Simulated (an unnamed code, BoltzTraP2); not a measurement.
# Carriers in BaH2 (invented, CdI2 type), part 2 of 3

Aim: where do the bands of BaH2 (invented, CdI2 type) have their extrema, how heavy are electrons and holes, and what Seebeck coefficient follows?

unnamed code; DFT PBEsol, scalar-relativistic, plane waves, PAW.

So far, gap on the ground-state mesh (eV): step 2 (a first look on a coarse mesh) 1.14; step 3 (relaxing cell and atoms) 0.334.

## Step 4: Relaxing the structure

Gaps and masses hang on the geometry, which is therefore relaxed at this level first.

Contents of input.yaml:

```yaml
crystal:
  lattice:
    - [3.9686237714, 0.0, 0.0]
    - [-1.9843118857, 3.4369290041, 0.0]
    - [0.0, 0.0, 3.3550322697]
  atoms:
    - { symbol: Ba, position: [0.0, 0.0, 0.0] }
    - { symbol: H, position: [0.3333333333, 0.6666666667, 0.3963595181] }
    - { symbol: H, position: [0.6666666667, 0.3333333333, 0.6036404819] }
kpoints:
  mp_grid: { grid: [12, 12, 10] }
hamiltonian:
  xc: pbesol
scf:
  occupations: { method: gaussian, width: 0.02 }
output:
  forces: true
  stress: true
  eigenvalues: true
relax:
  adjacent_minimum: "off"
  f_tol: 0.005
  max_steps: 80
  cell: { stress_tol: 0.05 }
```

On the command line:

```sh
dft run input.yaml --threads 2 --pin off --max-ram 5120MiB --backend cpu --events-out ev --progress --plain --runs-dir out
```

Numbers of over 12 decimals in the logs are rounded to 6 here.

Output:

```text
[...]
Crystal: 3 atoms, lattice volume = 45.762 Å³
Basis set: ecut = 420 eV, 911 PW (Γ), exchange–correlation on 54×54×48 points (8 copies of the dense FFT grid, shifted against one another)
Bands: 10, of which v1, the nominal top of the filled ones, is band 6 counted from 1 (5 counted from 0)
Symmetry: 12 space group operations
[...]
k-points: 162 of 1440
[...]
--- Band table (eV; the first three rows and the last of 162) ---
[...]
--- Relaxed structure (6 steps of the walk, 6 accepted, 1 SCFs on fresh bases) ---
[...]
cell:  # Å, volume = 45.4130 Å³
    - [3.963463, 0.0, 0]
    - [-1.981731, 3.432459, 0]
    - [0, 0, 3.338104]
  atoms:
    - { symbol: Ba, position: [0, 0, 0] }
    - { symbol: H, position: [0.333333, 0.666667, 0.408221] }
    - { symbol: H, position: [0.666667, 0.333333, 0.591779] }
[key lines of the parts left out:]
SCF converged after 5 iterations
Free energy (F): -5894.909487 eV
Fermi energy:    8.731548 eV
P = ⅓ Tr σ = -0.0016 GPa (-0.016 kbar)
```

Elapsed: 21 s, on 2 threads of Arm Neoverse V1, shared host; peak memory 0.38 GiB.

Step by step:

```csv
step,energy less that of the first step (eV),largest force component (eV/Å),pressure (GPa),volume (Å³)
1,0.0000,0.0360,0.20,45.76
2,0.0001,0.0206,-0.53,46.17
3,-0.0010,0.0043,-0.14,45.82
4,-0.0012,0.0054,-0.05,45.64
5,-0.0014,0.0006,0.00,45.42
6,-0.0014,0.0001,0.00,45.41
7*,-0.0012,0.0000,0.00,45.41
```

Relaxation steps marked * repeat the geometry before them on a plane-wave basis chosen anew for their cell, so energy and pressure can jump there.

The run keeps the 12 symmetry operations that it works with, so distortions that break them were not tested.

```csv
"conventional cell, symmetrised",before,after,change
a (Å),3.969,3.963,-0.1 %
b (Å),3.969,3.963,-0.1 %
c (Å),3.355,3.338,-0.5 %
volume (Å³/atom),15.25,15.14,-0.8 %
```

The atoms that moved most (Å, as changes of fractional coordinates times the final cell):

```csv
atom,dx,dy,dz,length
H3,0.000,0.000,-0.040,0.040
H2,0.000,0.000,0.040,0.040
```

Final coordinates:

```xyz
3
Lattice="3.9635 0.0000 0.0000 -1.9817 3.4325 0.0000 0.0000 0.0000 3.3381" Properties=species:S:1:pos:R:3 pbc="T T T"
Ba    0.0000    0.0000    0.0000
H     0.0000    2.2883    1.3627
H     1.9817    1.1442    1.9754
```

This step gave:

```yaml
free_energy: -5894.9095 eV
pressure: -0.001580 GPa
energy_per_atom: -1964.9698 eV
volume_per_atom: 15.14 Å³
vbm_k: 0, 0, 0.2
gap_on_the_ground_state_mesh: 0.2709 eV
direct_gap_on_the_ground_state_mesh: 0.2791 eV
```

The relaxation ends with a largest force component of 4.6e-5 eV/Å and a pressure of 0.00 GPa.

## Step 5: Tight relaxation

The runs that follow take small differences, which need a base closer to rest than an ordinary relaxation gives.

input.yaml, the sections that differ from step 4:

```yaml
crystal:
  lattice:
    - [3.963462622, 0.0, 0.0]
    - [-1.981731311, 3.4324593176, 0.0]
    - [0.0, 0.0, 3.3381038077]
  atoms:
    - { symbol: Ba, position: [0.0, 0.0, 0.0] }
    - { symbol: H, position: [0.3333333333, 0.6666666667, 0.4082210544] }
    - { symbol: H, position: [0.6666666667, 0.3333333333, 0.5917789456] }
scf:
  occupations: { method: fixed }
relax:
  adjacent_minimum: "off"
  f_tol: 0.001
  max_steps: 60
  cell: { stress_tol: 0.01 }
# kpoints, hamiltonian, output: as in step 4
```

Output:

```text
[...]
Crystal: 3 atoms, lattice volume = 45.413 Å³
Basis set: ecut = 420 eV, 899 PW (Γ), exchange–correlation on 54×54×48 points (8 copies of the dense FFT grid, shifted against one another)
Bands: 10, of which v1, the nominal top of the filled ones, is band 6 counted from 1 (5 counted from 0)
Symmetry: 12 space group operations
[...]
k-points: 162 of 1440
[...]
--- Band table (eV; the first three rows and the last of 162) ---
[...]
--- Relaxed structure (1 steps of the walk, 1 accepted, 1 SCFs on fresh bases) ---
[...]
cell:  # Å, volume = 45.4130 Å³
    - [3.963463, 0.0, 0.0]
    - [-1.981731, 3.432459, 0.0]
    - [0.0, 0.0, 3.3381038077]
  atoms:
    - { symbol: Ba, position: [0.0, 0.0, 0.0] }
    - { symbol: H, position: [0.333333, 0.666667, 0.408221] }
    - { symbol: H, position: [0.666667, 0.333333, 0.591779] }
[key lines of the parts left out:]
SCF converged after 6 iterations
Free energy (F): -5894.909487 eV
Fermi energy:    8.595590 eV
P = ⅓ Tr σ = -0.0016 GPa (-0.016 kbar)
```

It took 6.7 s on 2 threads; peak memory 0.37 GiB.

Little changed from the start: no atom moved by 0.005 Å and no cell edge by 0.1 %.

This step gave:

| Item | Value |
| --- | --- |
| pressure | -0.001577 GPa |

## Step 6: Band mesh and path

Transport needs the bands over the whole zone. They are solved at fixed density on 15×15×16 points, with empty bands.

input.yaml, the sections that differ from step 5:

```yaml
kpoints:
  mp_grid: { grid: [12, 12, 10] }
  band_path:
    path:
      - [[0.0, 0.0, 0.0], [0.5, 0.0, 0.0], [0.33333333, 0.33333333, 0.0], [0.0, 0.0, 0.0], [0.0, 0.0, 0.5], [0.5, 0.0, 0.5], [0.33333333, 0.33333333, 0.5], [0.0, 0.0, 0.5]]
      - [[0.5, 0.0, 0.5], [0.5, 0.0, 0.0]]
      - [[0.33333333, 0.33333333, 0.5], [0.33333333, 0.33333333, 0.0]]
    npoints: 8
scf:
  occupations: { method: gaussian, width: 0.01 }
  n_extra_bands: 9
output:
  eigenvalues: true
  boltztrap: { nscf_kmesh: [15, 15, 16] }
checkpoint:
  read: start.run
  write: ck
  compress: false
  write_wavefunctions: false
  write_every: 100000
# crystal, hamiltonian: as in step 5
# relax: removed
```

Output:

```text
Warning: checkpoint.read: basis.xc_grid differs: saved 2, current 1 (points along each axis for each point of the dense box; where the key is left out runs that use forces, runs that use the stress, dielectric runs by a finite field, finite-displacement phonons, runs of phonons.displacement_patterns under a GGA or a meta-GGA, phonons by method: dfpt, dielectric runs by the response, runs on support functions, runs on [...]
[...]
Crystal: 3 atoms, lattice volume = 45.413 Å³
Basis set: ecut = 420 eV, 899 PW (Γ)
Bands: 15, of which v1, the nominal top of the filled ones, is band 6 counted from 1 (5 counted from 0)
Symmetry: 12 space group operations
[...]
k-points: 162 of 1440
[...]
SCF iter   3: F=-5894.909496 eV  HF=-5894.909496 eV  |F-HF|=5.82e-11  |Δ(HF+E_count)|=  9.19e-11  Δρ=6.58e-7  dr2=1.39e-10  ethr=3.94e-12  ⟨swp⟩=1.0  Hψ=5557  notcnv=0
SCF 1 converged in 3 iterations: F = -5894.909496 eV  dr2 = 1.39e-10
[...]
NSCF: frozen V_eff on 75 k-points
[...]
SCF converged after 3 iterations
Free energy (F): -5894.909496 eV
[...]
Internal energy: -5894.909496 eV  (E = F + TS)
E sigma→0 (E₀):  -5894.909496 eV
Fermi energy:    8.731239 eV
[...]
--- Band table (eV; the first three rows and the last of 162) ---
  k-point 0: bands = [... 2 lower, -4.2577, -3.7153, 2.8955, 8.5874, 8.8666, 10.6123, 10.6123, 15.2499, ... 5 higher]
  k-point 1: bands = [... 2 lower, -4.2286, -4.0374, 3.1139, 8.5851, 9.3125, 10.7065, 10.7065, 14.5155, ... 5 higher]
  k-point 2: bands = [... 2 lower, -4.1512, -4.1512, 3.6419, 8.5956, 10.3001, 10.9792, 10.9792, 13.3717, ... 5 higher]
  k-point 161: bands = [... 2 lower, -4.6381, -4.6381, 5.0286, 5.0286, 11.2065, 11.2065, 14.2157, 14.2157, ... 5 higher]
```

The job ended after 8.3 s (2 threads; peak memory 0.36 GiB).

Numbers from this step:

| Item | Value |
| --- | --- |
| gap on the ground-state mesh | 0.2710 eV |
| direct gap on the ground-state mesh | 0.2792 eV |

Electronic bands along the path, in eV, zero at the Fermi level of the run; v1 is the highest filled band, c1 the lowest empty one:

```csv
point,v2,v1,c1,c2,c3,c4
Γ,-5.84,-0.14,0.14,1.88,1.88,6.52
halfway,-4.66,-2.02,0.58,3.16,4.32,5.58
M,-3.77,-2.46,0.62,4.09,5.67,5.83
halfway,-3.33,-2.55,0.64,4.17,4.95,5.25
K,-2.74,-2.74,0.58,4.48,4.85,4.85
halfway,-4.31,-2.26,0.65,3.35,4.49,5.67
Γ,-5.84,-0.14,0.14,1.88,1.88,6.52
halfway,-4.76,-0.19,2.01,2.44,2.44,4.11
A,-3.34,-1.24,2.62,2.71,2.71,3.38
halfway,-4.07,-0.91,1.27,2.02,2.75,4.53
L,-4.67,-1.48,0.56,1.54,4.99,6.91
halfway,-4.42,-2.49,1.21,2.77,4.25,6.40
H,-3.70,-3.70,2.48,2.48,5.48,5.48
halfway,-4.15,-1.34,1.54,1.93,3.48,3.85
A,-3.34,-1.24,2.62,2.71,2.71,3.38
jump to L,-4.67,-1.48,0.56,1.54,4.99,6.91
halfway,-3.76,-2.74,2.44,2.96,3.75,5.02
M,-3.77,-2.46,0.62,4.09,5.67,5.83
jump to H,-3.70,-3.70,2.48,2.48,5.48,5.48
halfway,-3.12,-3.12,2.59,2.59,3.69,5.00
K,-2.74,-2.74,0.58,4.48,4.85,4.85
```

The electronic bands as a text plot (rows in eV, shown from -5.8 to 3.2 only):

```
    3.0 | + +           +       + ++      +     +++   +       +
    2.6 |  +                  +++++++      ++    +++  +    ++++
    2.2 |++              +   + +         + +++  + +    +
    1.9 |+               ++++ +    ++++      +++ +   +
    1.5 |                    +         ++ +    ++   ++  +      +
    1.1 |                           ++   +
    0.7 |   ++++++++++++    +         +++           +    ++     +
    0.4 |+++            ++ +
    0.0 |                 +****
   -0.4 |*               *     *
   -0.8 |                           *           *
   -1.1 | *                     **** **          ***
   -1.5 |  *                           **      *    *
   -1.9 |   *           *                     *      *
   -2.3 |    * *       *                 *                *
   -2.6 |     * *******                      *        * **     **
   -3.0 |         *  *                    * *          *     **
   -3.4 |        *              ****       *      **   *    *
   -3.8 |     ***     *                    *    **    * ****
   -4.1 |    *         *       *    **    * ****
   -4.5 |   *                         ****          **
   -4.9 |               *     *
   -5.3 |  *                 *
   -5.6 |**              ****
         Γ     M   K      Γ      A      L  H      A|L    M|H    K
```

On this path the gap is indirect, 0.27 eV, with the valence top between Γ and A and the conduction bottom at Γ. The least direct gap is 0.28 eV.

## Step 7: Search between mesh points

An extremum need not lie on a mesh point. Small steps around each candidate give slope and curvature, and a Newton step moves towards the true extremum.

input.yaml, the sections that differ from step 6:

```yaml
kpoints:
  mp_grid: { grid: [12, 12, 10] }
output:
  eigenvalues: true
  eigenstates:
    kpoints:
      - [0.0, 0.466666667, -0.5]
      - [0.03710436, 0.448114486, -0.5]
      - [0.0, 0.498799985, -0.5]
      - [0.0, 0.466666667, -0.46875]
      - [0.026236745, 0.476269982, -0.5]
      - [0.026236745, 0.430826607, -0.5]
      - [0.026236745, 0.453548294, -0.477902913]
      - [0.026236745, 0.453548294, -0.522097087]
      [... 30 more points cut here ...]
# crystal, hamiltonian, scf, checkpoint: as in step 6
```

Output:

```text
[...]
Crystal: 3 atoms, lattice volume = 45.413 Å³
Basis set: ecut = 420 eV, 899 PW (Γ)
Bands: 15, of which v1, the nominal top of the filled ones, is band 6 counted from 1 (5 counted from 0)
Symmetry: 12 space group operations
[...]
k-points: 162 of 1440
[...]
SCF iter   3: F=-5894.909496 eV  HF=-5894.909496 eV  |F-HF|=5.82e-11  |Δ(HF+E_count)|=  9.19e-11  Δρ=6.58e-7  dr2=1.39e-10  ethr=3.94e-12  ⟨swp⟩=1.0  Hψ=5557  notcnv=0
SCF 1 converged in 3 iterations: F = -5894.909496 eV  dr2 = 1.39e-10
[...]
SCF converged after 3 iterations
Free energy (F): -5894.909496 eV
[...]
Internal energy: -5894.909496 eV  (E = F + TS)
E sigma→0 (E₀):  -5894.909496 eV
Fermi energy:    8.731239 eV
[...]
--- Band table (eV; the first three rows and the last of 162) ---
  k-point 0: bands = [... 2 lower, -4.2577, -3.7153, 2.8955, 8.5874, 8.8666, 10.6123, 10.6123, 15.2499, ... 5 higher]
  k-point 1: bands = [... 2 lower, -4.2286, -4.0374, 3.1139, 8.5851, 9.3125, 10.7065, 10.7065, 14.5155, ... 5 higher]
  k-point 2: bands = [... 2 lower, -4.1512, -4.1512, 3.6419, 8.5956, 10.3001, 10.9792, 10.9792, 13.3717, ... 5 higher]
  k-point 161: bands = [... 2 lower, -4.6381, -4.6381, 5.0286, 5.0286, 11.2065, 11.2065, 14.2157, 14.2157, ... 5 higher]
```

Wall time 3.8 s (2 threads); peak memory 0.36 GiB; 7.2 s of CPU time.

## Step 8: Search between mesh points

input.yaml, the sections that differ from step 7:

```yaml
output:
  eigenvalues: true
  eigenstates:
    kpoints:
      - [0.0, 0.498447787, -0.500033561]
      - [0.01236812, 0.492263727, -0.500033561]
      - [0.0, 0.509158894, -0.500033561]
      - [0.0, 0.498447787, -0.489616894]
      - [0.008745582, 0.501648892, -0.500033561]
      - [0.008745582, 0.486501101, -0.500033561]
      - [0.008745582, 0.494074997, -0.492667865]
      - [0.008745582, 0.494074997, -0.507399256]
      [... 30 more points cut here ...]
# crystal, kpoints, hamiltonian, scf, checkpoint: as in step 7
```

Output:

```text
[...]
Crystal: 3 atoms, lattice volume = 45.413 Å³
Basis set: ecut = 420 eV, 899 PW (Γ)
Bands: 15, of which v1, the nominal top of the filled ones, is band 6 counted from 1 (5 counted from 0)
Symmetry: 12 space group operations
[...]
k-points: 162 of 1440
[...]
--- Band table (eV; the first three rows and the last of 162) ---
  k-point 0: bands = [... 2 lower, -4.2577, -3.7153, 2.8955, 8.5874, 8.8666, 10.6123, 10.6123, 15.2499, ... 5 higher]
  k-point 1: bands = [... 2 lower, -4.2286, -4.0374, 3.1139, 8.5851, 9.3125, 10.7065, 10.7065, 14.5155, ... 5 higher]
  k-point 2: bands = [... 2 lower, -4.1512, -4.1512, 3.6419, 8.5956, 10.3001, 10.9792, 10.9792, 13.3717, ... 5 higher]
  k-point 161: bands = [... 2 lower, -4.6381, -4.6381, 5.0286, 5.0286, 11.2065, 11.2065, 14.2157, 14.2157, ... 5 higher]
[key lines of the parts left out:]
SCF converged after 3 iterations
Free energy (F): -5894.909496 eV
Fermi energy:    8.731239 eV
```

The job ended after 3.8 s (2 threads; peak memory 0.36 GiB).

## Step 9: Effective masses

Central differences along 13 directions give the curvature at each extremum. Two step lengths are used, which the caption names.

input.yaml, the sections that differ from step 8:

```yaml
output:
  eigenvalues: true
  eigenstates:
    kpoints:
      - [0.0, 0.0, 0.0]
      - [0.005046437, -0.002523219, 0.0]
      - [0.0, 0.004370343, 0.0]
      - [0.0, 0.0, 0.004250206]
      - [0.00356837, 0.001306114, 0.0]
      - [0.00356837, -0.004874484, 0.0]
      - [0.00356837, -0.001784185, 0.003005349]
      - [0.00356837, -0.001784185, -0.003005349]
      [... 257 more points cut here ...]
# crystal, kpoints, hamiltonian, scf, checkpoint: as in step 8
```

Output:

```text
[...]
Crystal: 3 atoms, lattice volume = 45.413 Å³
Basis set: ecut = 420 eV, 899 PW (Γ)
Bands: 15, of which v1, the nominal top of the filled ones, is band 6 counted from 1 (5 counted from 0)
Symmetry: 12 space group operations
[...]
k-points: 162 of 1440
[...]
SCF iter   3: F=-5894.909496 eV  HF=-5894.909496 eV  |F-HF|=5.82e-11  |Δ(HF+E_count)|=  9.19e-11  Δρ=6.58e-7  dr2=1.39e-10  ethr=3.94e-12  ⟨swp⟩=1.0  Hψ=5557  notcnv=0
SCF 1 converged in 3 iterations: F = -5894.909496 eV  dr2 = 1.39e-10
[...]
SCF converged after 3 iterations
Free energy (F): -5894.909496 eV
[...]
Internal energy: -5894.909496 eV  (E = F + TS)
E sigma→0 (E₀):  -5894.909496 eV
Fermi energy:    8.731239 eV
[...]
--- Band table (eV; the first three rows and the last of 162) ---
  k-point 0: bands = [... 2 lower, -4.2577, -3.7153, 2.8955, 8.5874, 8.8666, 10.6123, 10.6123, 15.2499, ... 5 higher]
  k-point 1: bands = [... 2 lower, -4.2286, -4.0374, 3.1139, 8.5851, 9.3125, 10.7065, 10.7065, 14.5155, ... 5 higher]
  k-point 2: bands = [... 2 lower, -4.1512, -4.1512, 3.6419, 8.5956, 10.3001, 10.9792, 10.9792, 13.3717, ... 5 higher]
  k-point 161: bands = [... 2 lower, -4.6381, -4.6381, 5.0286, 5.0286, 11.2065, 11.2065, 14.2157, 14.2157, ... 5 higher]
```

The job ended after 6.3 s (2 threads; peak memory 0.36 GiB; 12 s of CPU time).

Numbers from this step:

* gap: 0.2655 eV
* least direct gap at the extrema: 0.2792 eV

Principal masses from central differences at 0.008 and 0.03 1/Å; none where several bands meet, where no mass tensor could be fitted or where the gap at the point is too small for a parabola. Band extrema:

```csv
band,point,k1,k2,k3,valleys in the zone,degeneracy,E - E_VBM (eV),direct gap there (eV),m1 (m_e),m2 (m_e),m3 (m_e),DOS mass of one valley (m_e),conductivity mass (m_e),non-parabolicity (1/eV)
conduction,Γ,0,0,0,1,1,0.2655,0.2792,0.262,1.33,1.33,0.772,0.563,-
conduction,L,0,0.5,0.5,3,1,0.6916,2.044,0.198,0.383,1.31,0.463,0.356,-
conduction,K,0.3333,0.3333,0,2,1,0.7129,3.327,0.226,1.45,1.45,0.782,0.517,-
valence,Γ-A 0.35,0,0,0.1735,2,1,0,1.424,0.208,0.208,2.17,0.455,0.298,-
valence,Γ,0,0,0,1,1,-0.0137,0.2792,0.138,0.14,2.5,0.364,0.203,-
```

Cartesian directions of the cell. Directional masses, by row:

```csv
band,point,branch from the edge,offset from the edge (eV),m along 100 (m_e),m along 010 (m_e),m along 001 (m_e),m along 110 (m_e),m along 101 (m_e),m along 011 (m_e),m along 111 (m_e)
conduction,Γ,1,0,1.33,1.33,0.262,1.33,0.437,0.437,0.563
conduction,L,1,0,0.383,1.02,0.207,0.557,0.269,0.505,0.457
conduction,K,1,0,1.46,1.46,0.226,1.46,0.391,0.391,0.517
valence,Γ-A 0.35,1,0,0.208,0.208,2.17,0.208,0.38,0.38,0.298
valence,Γ,1,0,0.139,0.14,2.89,0.139,0.26,0.265,0.202
```

The band alignment (eV, zero at the valence-band maximum):

```csv
,energy (eV)
conduction Γ,0.27
conduction L,0.69
conduction K,0.71
valence Γ-A 0.35,0.00
valence Γ,-0.01
```

The refined gap is 0.266 eV, 5 meV under the value on the ground-state mesh, which misses an extremum. Spin–orbit coupling is left out, and with these heavy atoms it can move the edges and change the masses.

[end of part 2 of 3]

[Launcher and loader lines and one remark on files are left out of these logs.]

[Logs are printed without paths, hosts, clocks, repeated set-up lines and the standing remarks that a program may print on its own settings, such as how far it seeks lower states.]

[Hosts, paths, dates, database ids (printed as entryN), source tags and the programs' standing remarks are cut or masked in the printed files.]
